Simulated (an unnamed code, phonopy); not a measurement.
# Grüneisen parameters and expansion of CsPt (hypothetical, P-6m2), part 2 of 2

Which modes of CsPt (hypothetical) drive its thermal expansion? The crystal structure is hypothetical: it was made by swapping elements on a known structure type.

unnamed code; DFT PBE, scalar-relativistic, plane waves, PAW.

So far. Step 10 (Phonons, V/V0 0.985): The lowest solved frequency is -79.2 cm⁻¹, so the cell is unstable here and gives no valid free energy. The highest zone-centre mode (no LO–TO term) moved by +2.7 % for a volume change of -1.5 %.

## (11) A cell at another volume, V/V0 1.03

The cell differs from the one that the last finished run ended in (a 3.414 → 3.470 Å, b 3.414 → 3.470 Å, c 5.567 → 5.635 Å).

Contents of input.yaml:

```yaml
crystal:
  lattice:
    - [3.4700828373, 0.0, 0.0]
    - [-1.7350414186, 3.0051798904, 0.0]
    - [0.0, 0.0, 5.6348150561]
  atoms:
    - { symbol: Cs, position: [0.0, 0.0, 0.5] }
    - { symbol: Pt, position: [0.6666666667, 0.3333333333, 0.0] }
kpoints:
  mp_grid: { grid: [15, 15, 8] }
hamiltonian:
  xc: pbe
scf:
  occupations: { method: methfessel_paxton, width: 0.15 }
output:
  forces: true
  stress: true
  eigenvalues: true
relax:
  adjacent_minimum: "off"
  f_tol: 0.001
  max_steps: 60
  cell: { stress_tol: 0.01, fix: [volume] }
```

Command:

```sh
dft run input.yaml --threads 4 --pin off --max-ram 8192MiB --backend cpu --events-out ev --progress --plain --runs-dir out
```

It took 14 s on 4 threads of Arm Neoverse V2, shared host; peak memory 0.51 GiB.

The steps of the relaxation:

```tsv
step	energy less that of the first step (eV)	largest force component (eV/Å)	pressure (GPa)	volume (Å³)
1	0.0000	0.0000	-0.93	58.76
2	-0.0006	0.0000	-0.83	58.76
3	-0.0006	0.0000	-0.80	58.76
4*	-0.0006	0.0000	-0.80	58.76
```

Relaxation steps marked * repeat the geometry before them on a plane-wave basis chosen anew for their cell, so energy and pressure can jump there.

The run keeps the 12 symmetry operations that it works with, so distortions that break them were not tested.

```tsv
conventional cell, symmetrised	before	after	change
a (Å)	3.470	3.480	+0.3 %
b (Å)	3.470	3.480	+0.3 %
c (Å)	5.635	5.602	-0.6 %
volume (Å³/atom)	29.38	29.38	-0.0 %
```

The relaxed structure:

```xyz
2
Lattice="3.4803 0.0000 0.0000 -1.7402 3.0141 0.0000 0.0000 0.0000 5.6016" Properties=species:S:1:pos:R:3 pbc="T T T"
Cs    0.0000    0.0000    2.8008
Pt    1.7402    1.0047    0.0000
```

The cell shrank by 0.0 % in volume.

## (12) Phonons, V/V0 1.03

Contents of input.yaml:

```yaml
crystal:
  lattice:
    - [3.4803455365, 0.0, 0.0]
    - [-1.7401727682, 3.0140676485, 0.0]
    - [0.0, 0.0, 5.6016326322]
  atoms:
    - { symbol: Cs, position: [0.0, 0.0, 0.5] }
    - { symbol: Pt, position: [0.6666666667, 0.3333333333, 0.0] }
kpoints:
  mp_grid: { grid: [15, 15, 8] }
hamiltonian:
  xc: pbe
scf:
  occupations: { method: methfessel_paxton, width: 0.15 }
output:
  eigenvalues: true
phonons:
  method: dfpt
  qmesh: [3, 3, 2]
  temperatures: { t_max: 1000, t_step: 50 }
  qpath:
    path:
      - [[0.0, 0.0, 0.0], [0.5, 0.0, 0.0], [0.33333333, 0.33333333, 0.0], [0.0, 0.0, 0.0], [0.0, 0.0, 0.5], [0.5, 0.0, 0.5], [0.33333333, 0.33333333, 0.5], [0.0, 0.0, 0.5]]
      - [[0.5, 0.0, 0.5], [0.5, 0.0, 0.0]]
      - [[0.33333333, 0.33333333, 0.5], [0.33333333, 0.33333333, 0.0]]
    npoints: 10
```

Wall time 3.9 min (4 threads); peak memory 1.7 GiB; 15 min of CPU time.

No LO-TO term. Phonon branches along the path, in cm⁻¹:

```tsv
point	branch 1	branch 2	branch 3	branch 4	branch 5	branch 6
Γ	0	0	0	30	30	87
halfway	-54	-30	20	56	81	102
M	-80	-46	17	74	77	141
halfway	-78	-57	15	77	91	135
K	-73	-70	13	76	117	120
halfway	-60	-37	20	68	80	109
Γ	0	0	0	30	30	87
halfway	12	12	28	28	45	86
A	19	19	24	24	73	77
halfway	-57	-26	54	63	72	101
L	-84	-45	42	73	73	141
halfway	-83	-58	41	72	92	135
H	-79	-71	39	73	117	121
halfway	-63	-37	59	64	75	108
A	19	19	24	24	73	77
jump to L	-84	-45	42	73	73	141
halfway	-82	-46	32	73	76	141
M	-80	-46	17	74	77	141
jump to H	-79	-71	39	73	117	121
halfway	-75	-72	30	75	117	120
K	-73	-70	13	76	117	120
```

The lowest solved frequency is -78.7 cm⁻¹, so the cell is unstable here and gives no valid free energy. The highest zone-centre mode (no LO–TO term) moved by -4.9 % for a volume change of +3.0 %.

## (13) A cell at another volume, V/V0 0.97

The cell differs from the one that the last finished run ended in (a 3.480 → 3.401 Å, b 3.480 → 3.401 Å, c 5.602 → 5.523 Å).

input.yaml, the sections that differ from step 12:

```yaml
crystal:
  lattice:
    - [3.4013501742, 0.0, 0.0]
    - [-1.7006750871, 2.9456556581, 0.0]
    - [0.0, 0.0, 5.5232050851]
  atoms:
    - { symbol: Cs, position: [0.0, 0.0, 0.5] }
    - { symbol: Pt, position: [0.6666666667, 0.3333333333, 0.0] }
output:
  forces: true
  stress: true
  eigenvalues: true
relax:
  adjacent_minimum: "off"
  f_tol: 0.001
  max_steps: 60
  cell: { stress_tol: 0.01, fix: [volume] }
# kpoints, hamiltonian, scf: as in step 12
# phonons: removed
```

Elapsed: 10 s, on 4 threads; peak memory 0.49 GiB.

The steps of the relaxation:

```tsv
step	energy less that of the first step (eV)	largest force component (eV/Å)	pressure (GPa)	volume (Å³)
1	0.0000	0.0000	1.13	55.34
2	-0.0006	0.0000	1.03	55.34
3	-0.0006	0.0000	1.02	55.34
4*	-0.0006	0.0000	1.02	55.34
```

Relaxation steps marked * repeat the geometry before them on a plane-wave basis chosen anew for their cell, so energy and pressure can jump there.

The run keeps the 12 symmetry operations that it works with, so distortions that break them were not tested.

```tsv
conventional cell, symmetrised	before	after	change
a (Å)	3.401	3.392	-0.3 %
b (Å)	3.401	3.392	-0.3 %
c (Å)	5.523	5.553	+0.5 %
volume (Å³/atom)	27.67	27.67	+0.0 %
```

Final coordinates:

```
Cs Pt
1.0
     3.39229    0.00000    0.00000
    -1.69614    2.93781    0.00000
     0.00000    0.00000    5.55275
Cs Pt
1 1
Direct
  0.00000 0.00000 0.50000
  0.66667 0.33333 0.00000
```

The cell grew by 0.0 % in volume.

## (14) Phonons, V/V0 0.97

Contents of input.yaml:

```yaml
crystal:
  lattice:
    - [3.3922890352, 0.0, 0.0]
    - [-1.6961445176, 2.9378084814, 0.0]
    - [0.0, 0.0, 5.5527505445]
  atoms:
    - { symbol: Cs, position: [0.0, 0.0, 0.5] }
    - { symbol: Pt, position: [0.6666666667, 0.3333333333, 0.0] }
kpoints:
  mp_grid: { grid: [15, 15, 8] }
hamiltonian:
  xc: pbe
scf:
  occupations: { method: methfessel_paxton, width: 0.15 }
output:
  eigenvalues: true
phonons:
  method: dfpt
  qmesh: [3, 3, 2]
  temperatures: { t_max: 1000, t_step: 50 }
  qpath:
    path:
      - [[0.0, 0.0, 0.0], [0.5, 0.0, 0.0], [0.33333333, 0.33333333, 0.0], [0.0, 0.0, 0.0], [0.0, 0.0, 0.5], [0.5, 0.0, 0.5], [0.33333333, 0.33333333, 0.5], [0.0, 0.0, 0.5]]
      - [[0.5, 0.0, 0.5], [0.5, 0.0, 0.0]]
      - [[0.33333333, 0.33333333, 0.5], [0.33333333, 0.33333333, 0.0]]
    npoints: 10
```

Elapsed: 3.3 min, on 4 threads; peak memory 1.6 GiB.

The lowest solved frequency is -79.2 cm⁻¹, so the cell is unstable here and gives no valid free energy. The highest zone-centre mode (no LO–TO term) moved by +5.5 % for a volume change of -3.0 %.

## (15) Relaxing at fixed volume, V/V0 1.05

The cell differs from the one that the last finished run ended in (a 3.392 → 3.492 Å, b 3.392 → 3.492 Å, c 5.553 → 5.671 Å).

input.yaml, the sections that differ from step 14:

```yaml
crystal:
  lattice:
    - [3.4923990959, 0.0, 0.0]
    - [-1.7461995479, 3.0245063372, 0.0]
    - [0.0, 0.0, 5.6710528048]
  atoms:
    - { symbol: Cs, position: [0.0, 0.0, 0.5] }
    - { symbol: Pt, position: [0.6666666667, 0.3333333333, 0.0] }
output:
  forces: true
  stress: true
  eigenvalues: true
relax:
  adjacent_minimum: "off"
  f_tol: 0.001
  max_steps: 60
  cell: { stress_tol: 0.01, fix: [volume] }
# kpoints, hamiltonian, scf: as in step 14
# phonons: removed
```

The job ended after 12 s (4 threads; peak memory 0.51 GiB; 47 s of CPU time).

## (16) Phonons, V/V0 1.05

The same q-mesh and k-mesh are kept at every volume, so that much of their error can cancel in the differences.

Contents of input.yaml:

```yaml
crystal:
  lattice:
    - [3.5101180052, 0.0, 0.0]
    - [-1.7550590026, 3.0398513628, 0.0]
    - [0.0, 0.0, 5.613942902]
  atoms:
    - { symbol: Cs, position: [0.0, 0.0, 0.5] }
    - { symbol: Pt, position: [0.6666666667, 0.3333333333, 0.0] }
kpoints:
  mp_grid: { grid: [15, 15, 8] }
hamiltonian:
  xc: pbe
scf:
  occupations: { method: methfessel_paxton, width: 0.15 }
output:
  eigenvalues: true
phonons:
  method: dfpt
  qmesh: [3, 3, 2]
  temperatures: { t_max: 1000, t_step: 50 }
  qpath:
    path:
      - [[0.0, 0.0, 0.0], [0.5, 0.0, 0.0], [0.33333333, 0.33333333, 0.0], [0.0, 0.0, 0.0], [0.0, 0.0, 0.5], [0.5, 0.0, 0.5], [0.33333333, 0.33333333, 0.5], [0.0, 0.0, 0.5]]
      - [[0.5, 0.0, 0.5], [0.5, 0.0, 0.0]]
      - [[0.33333333, 0.33333333, 0.5], [0.33333333, 0.33333333, 0.0]]
    npoints: 10
```

It took 3.6 min on 4 threads; peak memory 1.7 GiB; 14 min of CPU time.

No LO-TO term. The phonon branches at the labelled points (cm⁻¹):

```tsv
point	branch 1	branch 2	branch 3	branch 4	branch 5	branch 6
Γ	0	0	0	30	30	84
halfway	-54	-30	20	54	79	98
M	-80	-47	18	71	75	136
halfway	-79	-57	16	75	88	130
K	-73	-70	14	74	112	115
halfway	-60	-37	20	65	78	105
Γ	0	0	0	30	30	84
halfway	12	12	28	28	44	84
A	19	19	24	24	72	75
halfway	-58	-27	53	61	70	98
L	-85	-45	40	70	72	135
halfway	-83	-58	40	70	89	130
H	-78	-72	37	71	113	116
halfway	-63	-37	57	61	73	104
A	19	19	24	24	72	75
jump to L	-85	-45	40	70	72	135
halfway	-82	-46	31	70	74	135
M	-80	-47	18	71	75	136
jump to H	-78	-72	37	71	113	116
halfway	-75	-72	29	73	112	115
K	-73	-70	14	74	112	115
```

The lowest solved frequency is -78.3 cm⁻¹, so the cell is unstable here and gives no valid free energy. The highest zone-centre mode (no LO–TO term) moved by -7.9 % for a volume change of +5.0 %.

## (17) How the modes move with volume

This step: DFT PBE, scalar-relativistic, plane waves, PAW (phonopy 4.10.0).

Volume series, by row:

```tsv
V/V0	V (Å³/atom)	pressure (GPa)	E - E0 (meV/atom)	gap (eV)	zero-point energy (meV/atom)	lowest on the path (cm⁻¹)	highest at Gamma without the LO-TO term (cm⁻¹)
0.97	27.67	1.02	2.603	0	-	-83.48	96.31
0.985	28.1	0.48	0.621	0	-	-83.89	93.74
1	28.52	0	0	0	-	-84.2	91.31
1.015	28.95	-0.426	0.587	0	-	-84.42	89.01
1.03	29.38	-0.804	2.248	0	-	-84.54	86.85
1.05	29.95	-1.239	5.916	0	-	-84.56	84.14
```

The optical frequency at Gamma without the LO-TO term by V/V0:

```tsv
V/V0	mode 4 (cm⁻¹)	mode 6 (cm⁻¹)
0.9700	29.3	96.3
0.9850	29.4	93.7
1.0000	29.5	91.3
1.0150	29.6	89.0
1.0300	29.8	86.8
1.0500	29.9	84.1
```

## (18) Summary of results

```yaml
lowest_frequency_over_the_volumes: -84.6 cm⁻¹
```

**Reading.** Imaginary modes appear at V/V0 = 0.97, 0.985, 1, 1.015, 1.03 and 1.05, so too few stable volumes remain for a free-energy fit. Mode Grüneisen parameters diverge near a vanishing branch and are not given. The softest solved mode at V/V0 = 0.97 is 79i cm⁻¹ at q = (0.333, 0.333, -0.5), and 4 of 6 solved wavevectors carry a mode beyond 8i cm⁻¹. The q-mesh is coarse, so only a few wavevectors were solved. In a metal soft modes also hang on the k-mesh and the smearing, which were not converged here. The program warned that a few bands missed the eigensolver's threshold in at least one of the runs.

[Logs are printed without paths, hosts, clocks, repeated set-up lines and the standing remarks that a program may print on its own settings, such as how far it seeks lower states.]

[Hosts, paths, dates, database ids (printed as entryN), source tags and the programs' standing remarks are cut or masked in the printed files.]

[A step with changed settings may run another functional than the one named; its input shows which.]


